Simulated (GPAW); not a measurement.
## Core-hole calculation of the C K edge in zinc-blende (SiC)₁₋ₓ(GeC)ₓ at x = 0

Aim: the C K edge in zinc-blende (SiC)₁₋ₓ(GeC)ₓ at x = 0, one member of a composition series.

Program: GPAW 26.7.0. Level of theory: X-ray absorption from dipole matrix elements to empty bands, plane-wave PAW LDA. Results are calculated unless marked as measured.

Report form: the programs' logs are mostly left out.

**1. Starting point**

The structure is cubic, space group F-43m (No. 216). The conventional cell has a = 4.360 Å, b = 4.360 Å, c = 4.360 Å, α = 90.00°, β = 90.00°, γ = 90.00°. Nearest to Si lie 4 C at 1.89 Å. Nearest to C lie 4 Si at 1.89 Å. 16-atom zinc-blende cell, 0 of 8 Si sites taken by Ge at random, lattice constants typed for the ends and interpolated (Vegard). Farther neighbours are not listed.

Coordinates:

```xyz
16
Lattice="0.0000 4.3600 4.3600 4.3600 0.0000 4.3600 4.3600 4.3600 0.0000" Properties=species:S:1:pos:R:3 pbc="T T T"
Si    0.0000    0.0000    0.0000
C     1.0900    1.0900    1.0900
Si    2.1800    2.1800    0.0000
C     3.2700    3.2700    1.0900
Si    2.1800    0.0000    2.1800
C     3.2700    1.0900    3.2700
Si    4.3600    6.5400    6.5400
C     5.4500    3.2700    3.2700
Si    0.0000    2.1800    2.1800
C     1.0900    3.2700    3.2700
Si    6.5400    4.3600    6.5400
C     3.2700    5.4500    3.2700
Si    2.1800    2.1800    4.3600
C     3.2700    3.2700    5.4500
Si    4.3600    4.3600    4.3600
C     5.4500    5.4500    5.4500
```

**2. Ground state of the crystal**

The ground state comes first: it tells whether the system has a gap, which decides how the excited electron is treated.

Contents of scf.py:

```python
import numpy as np
from ase import Atoms
from ase.parallel import parprint, paropen
from gpaw import GPAW, PW, FermiDirac, Mixer, MixerDif, setup_paths
from gpaw.test import gen
setup_paths.insert(0, '.')
gen('C', name='nch1s', xcname='LDA', corehole=(1, 0, 0), write_xml=True)
from gpaw.mpi import world
world.barrier()

atoms = Atoms('SiCSiCSiCSiCSiCSiCSiCSiC',
    cell=[[0, 4.36, 4.36],
     [4.36, 0, 4.36],
     [4.36, 4.36, 0]],
    scaled_positions=[[0, 0, 0],
     [0.125, 0.125, 0.125],
     [0, 0, 0.5],
     [0.125, 0.125, 0.625],
     [0, 0.5, 0],
     [0.125, 0.625, 0.125],
     [1, 0.5, 0.5],
     [0.125, 0.625, 0.625],
     [0.5, 0, 0],
     [0.625, 0.125, 0.125],
     [0.5, 1, 0.5],
     [0.625, 0.125, 0.625],
     [0.5, 0.5, 0],
     [0.625, 0.625, 0.125],
     [0.5, 0.5, 0.5],
     [0.625, 0.625, 0.625]],
    pbc=True)
atoms.calc = calc = GPAW(legacy_gpaw=True, mode=PW(500, force_complex_dtype=True), xc='LDA', setups={1: 'nch1s'},
    kpts={'size': (5, 5, 5), 'gamma': True}, occupations=FermiDirac(0.05),
    charge=0, mixer=Mixer(0.1, 5, 50), maxiter=150,
    convergence={'density': 0.0001, 'eigenstates': 1e-6}, txt='scf.txt')
energy = atoms.get_potential_energy() + calc.get_reference_energy()
ef = calc.get_fermi_level()
out = dict(energy=energy, fermi=ef, forces=atoms.get_forces().tolist())
parprint(f'all-electron energy {energy:.4f} eV, Fermi level {ef:.4f} eV')
ev = np.array([[calc.get_eigenvalues(k, s) for k in range(len(calc.get_ibz_k_points()))] for s in range(calc.get_number_of_spins())])
out['homo'], out['lumo'], out['counts'] = ev[ev < ef].max(), ev[ev > ef].min(), sorted(set((ev < ef).sum((0, 2)).tolist()))
out['filled'] = (ev[:, 0] < ef).sum(1).tolist()
import json
with paropen('out.json', 'w') as f:
    json.dump(out, f)
```

Command:

```sh
> OMP_NUM_THREADS=1 mpirun -n 4 gpaw python scf.py
```

Wall time 23 s (4 MPI ranks of Intel Xeon at 2.60GHz (Ice Lake), shared host); peak memory 0.27 GiB; 92 s of CPU time.

The mesh shows a gap of 1.31 eV. The excited electron is kept all the same, so that all members of the series, with or without a gap, are treated alike.

**3. Reference energy of the cell**

The photon energy needs a difference of total energies, so the cell and mesh of the coming hole run are first run without a hole.

scf.py: that of step 2 with these lines changed.

```diff
@@ -20,3 +20,3 @@
      [0.125, 0.625, 0.125],
-     [1, 0.5, 0.5],
+     [0, 0.5, 0.5],
      [0.125, 0.625, 0.625],
@@ -24,3 +24,3 @@
      [0.625, 0.125, 0.125],
-     [0.5, 1, 0.5],
+     [0.5, 0, 0.5],
      [0.625, 0.125, 0.625],
@@ -32,3 +32,3 @@
 atoms.calc = calc = GPAW(legacy_gpaw=True, mode=PW(500, force_complex_dtype=True), xc='LDA', setups={1: 'nch1s'},
-    kpts={'size': (5, 5, 5), 'gamma': True}, occupations=FermiDirac(0.05),
+    kpts={'size': (3, 3, 3), 'gamma': True}, occupations=FermiDirac(0.02),
     charge=0, mixer=Mixer(0.1, 5, 50), maxiter=150,
```

Wall time 11 s (4 MPI ranks); peak memory 0.23 GiB.

Reference energy: -71152.717 eV with the cores included.

**4. Spectrum with XCH, C atom 2**

The holes are 6.2 Å apart. In GPAW the data set carries the hole's charge, so charge=0 means a charged cell and charge=-1 a neutral one. The excited electron is kept in the cell, where it fills the lowest empty states and screens the hole. After the field has converged, empty bands are computed with the density fixed and the dipole matrix elements are summed.

The absorber has 4 Si at 1.89 Å (tetrahedral).

Contents of xas.py:

```python
import numpy as np
from ase import Atoms
from ase.parallel import parprint, paropen
from gpaw import GPAW, PW, FermiDirac, Mixer, MixerDif, setup_paths
from gpaw.test import gen
setup_paths.insert(0, '.')
gen('C', name='fch1s', xcname='LDA', corehole=(1, 0, 1), write_xml=True)
from gpaw.mpi import world
world.barrier()

atoms = Atoms('SiCSiCSiCSiCSiCSiCSiCSiC',
    cell=[[0, 4.36, 4.36],
     [4.36, 0, 4.36],
     [4.36, 4.36, 0]],
    scaled_positions=[[0, 0, 0],
     [0.125, 0.125, 0.125],
     [0, 0, 0.5],
     [0.125, 0.125, 0.625],
     [0, 0.5, 0],
     [0.125, 0.625, 0.125],
     [0, 0.5, 0.5],
     [0.125, 0.625, 0.625],
     [0.5, 0, 0],
     [0.625, 0.125, 0.125],
     [0.5, 0, 0.5],
     [0.625, 0.125, 0.625],
     [0.5, 0.5, 0],
     [0.625, 0.625, 0.125],
     [0.5, 0.5, 0.5],
     [0.625, 0.625, 0.625]],
    pbc=True)
atoms.calc = calc = GPAW(legacy_gpaw=True, mode=PW(500, force_complex_dtype=True), xc='LDA', setups={1: 'fch1s'},
    kpts={'size': (3, 3, 3), 'gamma': True}, occupations=FermiDirac(0.04),
    charge=-1, mixer=Mixer(0.1, 5, 50), maxiter=150,
    convergence={'density': 0.0001, 'eigenstates': 1e-6}, txt='scf.txt')
energy = atoms.get_potential_energy() + calc.get_reference_energy()
ef = calc.get_fermi_level()
out = dict(energy=energy, fermi=ef, forces=atoms.get_forces().tolist())
parprint(f'all-electron energy {energy:.4f} eV, Fermi level {ef:.4f} eV')
ev = np.array([[calc.get_eigenvalues(k, s) for k in range(len(calc.get_ibz_k_points()))] for s in range(calc.get_number_of_spins())])
out['homo'], out['lumo'], out['counts'] = ev[ev < ef].max(), ev[ev > ef].min(), sorted(set((ev < ef).sum((0, 2)).tolist()))
out['filled'] = (ev[:, 0] < ef).sum(1).tolist()

from ase.units import Ha
from gpaw.xas import dipole_matrix_elements
nb = int(calc.get_number_of_electrons() / 2) + 87
top, nb = nb, nb + 8 + nb // 12
nscf = calc.fixed_density(kpts={'size': (5, 5, 5), 'gamma': True}, nbands=nb,
    convergence={'bands': top, 'eigenstates': 5e-3}, maxiter=60, txt='nscf.txt')
cell = atoms.cell.array
ops = [cell.T @ U.T @ np.linalg.inv(cell.T) for U in nscf.wfs.kd.symmetry.op_scc]
filled = [32]  # bands filled in the ground state, by spin
E = np.arange(-6, 30, 0.1)
fwhm = np.interp(E, [4, 25], [0.9, 3.5])
Y, X, zero, highest = 0, 0, 1e9, 1e9
for spin in range(nscf.get_number_of_spins()):
    wfs = nscf.wfs
    mine = wfs.bd.get_slice()  # this rank's bands
    A = dipole_matrix_elements(wfs.setups[1])
    eps = np.zeros((wfs.kd.nibzkpts, nb))
    d = np.zeros((3, A.shape[1], wfs.kd.nibzkpts, nb), complex)
    for kpt in wfs.kpt_u:
        if kpt.s == spin and 1 in kpt.P_ani:
            eps[kpt.k, mine] = kpt.eps_n * Ha
            d[:, :, kpt.k, mine] = (kpt.weight * wfs.nspins / 2) ** 0.5 * np.inner(A, kpt.P_ani[1])
    world.sum(eps)
    world.sum(d)
    T = np.einsum('amkn,bmkn->abkn', d, d.conj()).real
    T = sum(np.einsum('ai,ijkn,bj->abkn', R, T, R) for R in ops) / len(ops)
    empty = np.ones_like(eps, bool) & (np.arange(nb) >= filled[spin])
    zero, highest = min(zero, eps[empty].min()), min(highest, eps[:, top - 1].min())
    lines = [(eps, T, empty)] if spin == 0 else lines + [(eps, T, empty)]
for eps, T, empty in lines:
    f = np.einsum('aakn->akn', T).reshape(3, -1)
    x = eps.ravel() - zero
    w = np.interp(x, E, fwhm) / 2.35482
    g = np.exp(-0.5 * ((E[:, None] - x) / w) ** 2) / (w * (2 * np.pi) ** 0.5)
    Y = Y + (f * empty.ravel()) @ g.T
    X = X + (f * ~empty.ravel()) @ g.T
out.update(E=E.round(2).tolist(), xas=Y.tolist(), xes=X.tolist(), zero=zero, valid=highest - zero, nk=len(eps), nb=nb)
for i in range(0, len(E), 10):
    parprint(f'{E[i]:7.2f}', *(f'{v:10.3e}' for v in Y[:, i]))
import json
with paropen('out.json', 'w') as f:
    json.dump(out, f)
```

Command:

```sh
> OMP_NUM_THREADS=1 mpirun -n 4 gpaw python xas.py
```

It took 42 s on 4 MPI ranks; peak memory 0.34 GiB.

The C K spectrum, C atom 2, excited-electron core hole (neutral cell) (energy from the bottom of the conduction band, which holds the excited electron; intensity scaled to a mean of 1 over the first 20 eV):

```
E (eV)  intensity
  -2.0       0.00
  -1.5       0.00
  -1.0       0.00
  -0.5       0.00
   0.0       0.01
   0.5       0.04
   1.0       0.11
   1.5       0.26
   2.0       0.50
   2.5       0.91
   3.0       1.29
   3.5       1.22
   4.0       1.12
   4.5       0.99
   5.0       1.18
   5.5       1.75
   6.0       1.96
   6.5       1.91
   7.0       1.89
   7.5       2.04
   8.0       2.24
   8.5       2.20
   9.0       1.84
   9.5       1.41
  10.0       1.15
  10.5       1.16
  11.0       1.30
  11.5       1.29
  12.0       1.02
  12.5       0.66
  13.0       0.39
  13.5       0.27
  14.0       0.26
  14.5       0.30
  15.0       0.34
  15.5       0.37
  16.0       0.39
  16.5       0.42
  17.0       0.51
  17.5       0.65
  18.0       0.84
  18.5       1.00
  19.0       1.10
  19.5       1.10
  20.0       1.02
  20.5       0.91
  21.0       0.81
  21.5       0.75
  22.0       0.73
  22.5       0.72
  23.0       0.70
  23.5       0.68
  24.0       0.64
  24.5       0.59
```

Main maxima below 24 eV (height): 3.1 eV (1.30), 6.1 eV (1.96), 8.2 eV (2.27), 11.2 eV (1.33) and 19.2 eV (1.11). A K edge sees empty p states on the absorber.

The total-energy difference is 286.77 eV. One term is added: -6.67 eV, since the hole is spin-paired here and a spin-polarised one costs that much less in the free atom (computed apart). The photon energy is then 280.10 eV. The functional leaves an error in such absolute values: in the free atom LDA prices this hole 2.9 eV below PBE (computed apart), and PBE is itself good to a few eV.

**5. Cell without a hole, the energy reference**

The absorbing element, whose data set is made anew, changes for the next run, so it gets a reference energy of its own.

scf.py: that of step 3 with these lines changed.

```diff
@@ -6,3 +6,3 @@
 setup_paths.insert(0, '.')
-gen('C', name='nch1s', xcname='LDA', corehole=(1, 0, 0), write_xml=True)
+gen('Si', name='nch1s', xcname='LDA', corehole=(1, 0, 0), write_xml=True)
 from gpaw.mpi import world
@@ -31,3 +31,3 @@
     pbc=True)
-atoms.calc = calc = GPAW(legacy_gpaw=True, mode=PW(500, force_complex_dtype=True), xc='LDA', setups={1: 'nch1s'},
+atoms.calc = calc = GPAW(legacy_gpaw=True, mode=PW(500, force_complex_dtype=True), xc='LDA', setups={0: 'nch1s'},
     kpts={'size': (3, 3, 3), 'gamma': True}, occupations=FermiDirac(0.02),
```

Command:

```sh
> OMP_NUM_THREADS=1 mpirun -n 4 gpaw python scf.py
```

Wall time 11 s (4 MPI ranks); peak memory 0.27 GiB; 41 s of CPU time.

Reference energy: -71152.717 eV with the cores included.

**6. Spectrum with XCH, Si atom 1**

The holes are 6.2 Å apart. The excited electron is kept in the cell, where it fills the lowest empty states and screens the hole. After the field has converged, empty bands are computed with the density fixed and the dipole matrix elements are summed.

The absorber has 4 C at 1.89 Å (tetrahedral).

xas.py: that of step 4 with these lines changed.

```diff
@@ -6,3 +6,3 @@
 setup_paths.insert(0, '.')
-gen('C', name='fch1s', xcname='LDA', corehole=(1, 0, 1), write_xml=True)
+gen('Si', name='fch1s', xcname='LDA', corehole=(1, 0, 1), write_xml=True)
 from gpaw.mpi import world
@@ -31,3 +31,3 @@
     pbc=True)
-atoms.calc = calc = GPAW(legacy_gpaw=True, mode=PW(500, force_complex_dtype=True), xc='LDA', setups={1: 'fch1s'},
+atoms.calc = calc = GPAW(legacy_gpaw=True, mode=PW(500, force_complex_dtype=True), xc='LDA', setups={0: 'fch1s'},
     kpts={'size': (3, 3, 3), 'gamma': True}, occupations=FermiDirac(0.04),
@@ -58,3 +58,3 @@
     mine = wfs.bd.get_slice()  # this rank's bands
-    A = dipole_matrix_elements(wfs.setups[1])
+    A = dipole_matrix_elements(wfs.setups[0])
     eps = np.zeros((wfs.kd.nibzkpts, nb))
@@ -62,5 +62,5 @@
     for kpt in wfs.kpt_u:
-        if kpt.s == spin and 1 in kpt.P_ani:
+        if kpt.s == spin and 0 in kpt.P_ani:
             eps[kpt.k, mine] = kpt.eps_n * Ha
-            d[:, :, kpt.k, mine] = (kpt.weight * wfs.nspins / 2) ** 0.5 * np.inner(A, kpt.P_ani[1])
+            d[:, :, kpt.k, mine] = (kpt.weight * wfs.nspins / 2) ** 0.5 * np.inner(A, kpt.P_ani[0])
     world.sum(eps)
```

Command:

```sh
> OMP_NUM_THREADS=1 mpirun -n 4 gpaw python xas.py
```

Run time: 30 s. Hardware: 4 MPI ranks; peak memory 0.29 GiB; 2 min of CPU time.

The Si K spectrum, Si atom 1, excited-electron core hole (neutral cell) (energy from the bottom of the conduction band, which holds the excited electron; intensity scaled to a mean of 1 over the first 20 eV):

```
E (eV)  intensity
  -2.0       0.00
  -1.0       0.00
   0.0       0.04
   1.0       0.33
   2.0       0.82
   3.0       0.75
   4.0       1.68
   5.0       2.04
   6.0       2.59
   7.0       1.11
   8.0       0.91
   9.0       0.74
  10.0       0.75
  11.0       0.87
  12.0       0.64
  13.0       0.40
  14.0       0.43
  15.0       0.42
  16.0       0.47
  17.0       0.88
  18.0       1.58
  19.0       1.84
  20.0       1.34
  21.0       0.76
  22.0       0.51
  23.0       0.44
  24.0       0.43
```

Main maxima below 23 eV (height): 2.4 eV (0.96), 4.1 eV (1.71), 5.7 eV (2.87), 11.0 eV (0.87) and 18.8 eV (1.86). 

The total-energy difference is 1845.25 eV. One term is added: -14.86 eV, since the hole is spin-paired here and a spin-polarised one costs that much less in the free atom (computed apart). The photon energy is then 1830.39 eV. The tabulated edge of the element is 1839 eV. The functional leaves an error in such absolute values: in the free atom LDA prices this hole 7.8 eV below PBE (computed apart), and PBE is itself good to a few eV.

**7. What came out**

| Property | Result |
| --- | --- |
| absorber and edge | C K, atom 2 of the ground-state input (counted from 1) |
| surroundings | 4 Si at 1.89 Å (tetrahedral) |
| highest intensity below 16 eV | 8.2 eV above the zero, height 2.27 |
| photon energy of the zero, with the added terms | 280.1 eV (raw 286.8 eV; LDA puts this hole about 3 eV below PBE, itself good to a few eV) |

In words: The C K edge of atom 2, with 4 Si at 1.89 Å (tetrahedral), has its highest intensity of the first 16 eV at 8.2 eV above the zero, near 288 eV in photon energy (LDA puts this hole about 3 eV below PBE, itself good to a few eV), 2.3 times the mean level of the first 20 eV (Gaussian full width 0.9 eV up to 4 eV, rising linearly to 3.5 eV at 25 eV). The holes are only 6.2 Å apart, so the shape is probably not converged with cell size; no larger cell was run here. The mesh is coarse (0.25 Å⁻¹ between points), so small maxima may be mesh ripples. Lifetime broadening is put in by hand, and intensities beyond about 20 eV depend on it and on the partial waves; weight that the partial waves miss at high energy is lost.

[Logs are printed without paths, hosts, clocks, repeated set-up lines and the standing remarks that a program may print on its own settings, such as how far it seeks lower states.]

[Hosts, paths, dates, database ids (printed as entryN), source tags and the programs' standing remarks are cut or masked in the printed files.]

[Lists of maxima count a maximum above −3 eV only where it reaches 4 % of the highest in the window and stands out from its surroundings by 2 % of it (1.5 % where it reaches 55 %); shoulders and weaker maxima are passed over, and of the rest the first, up to two pre-edge ones and the few strongest are named.]
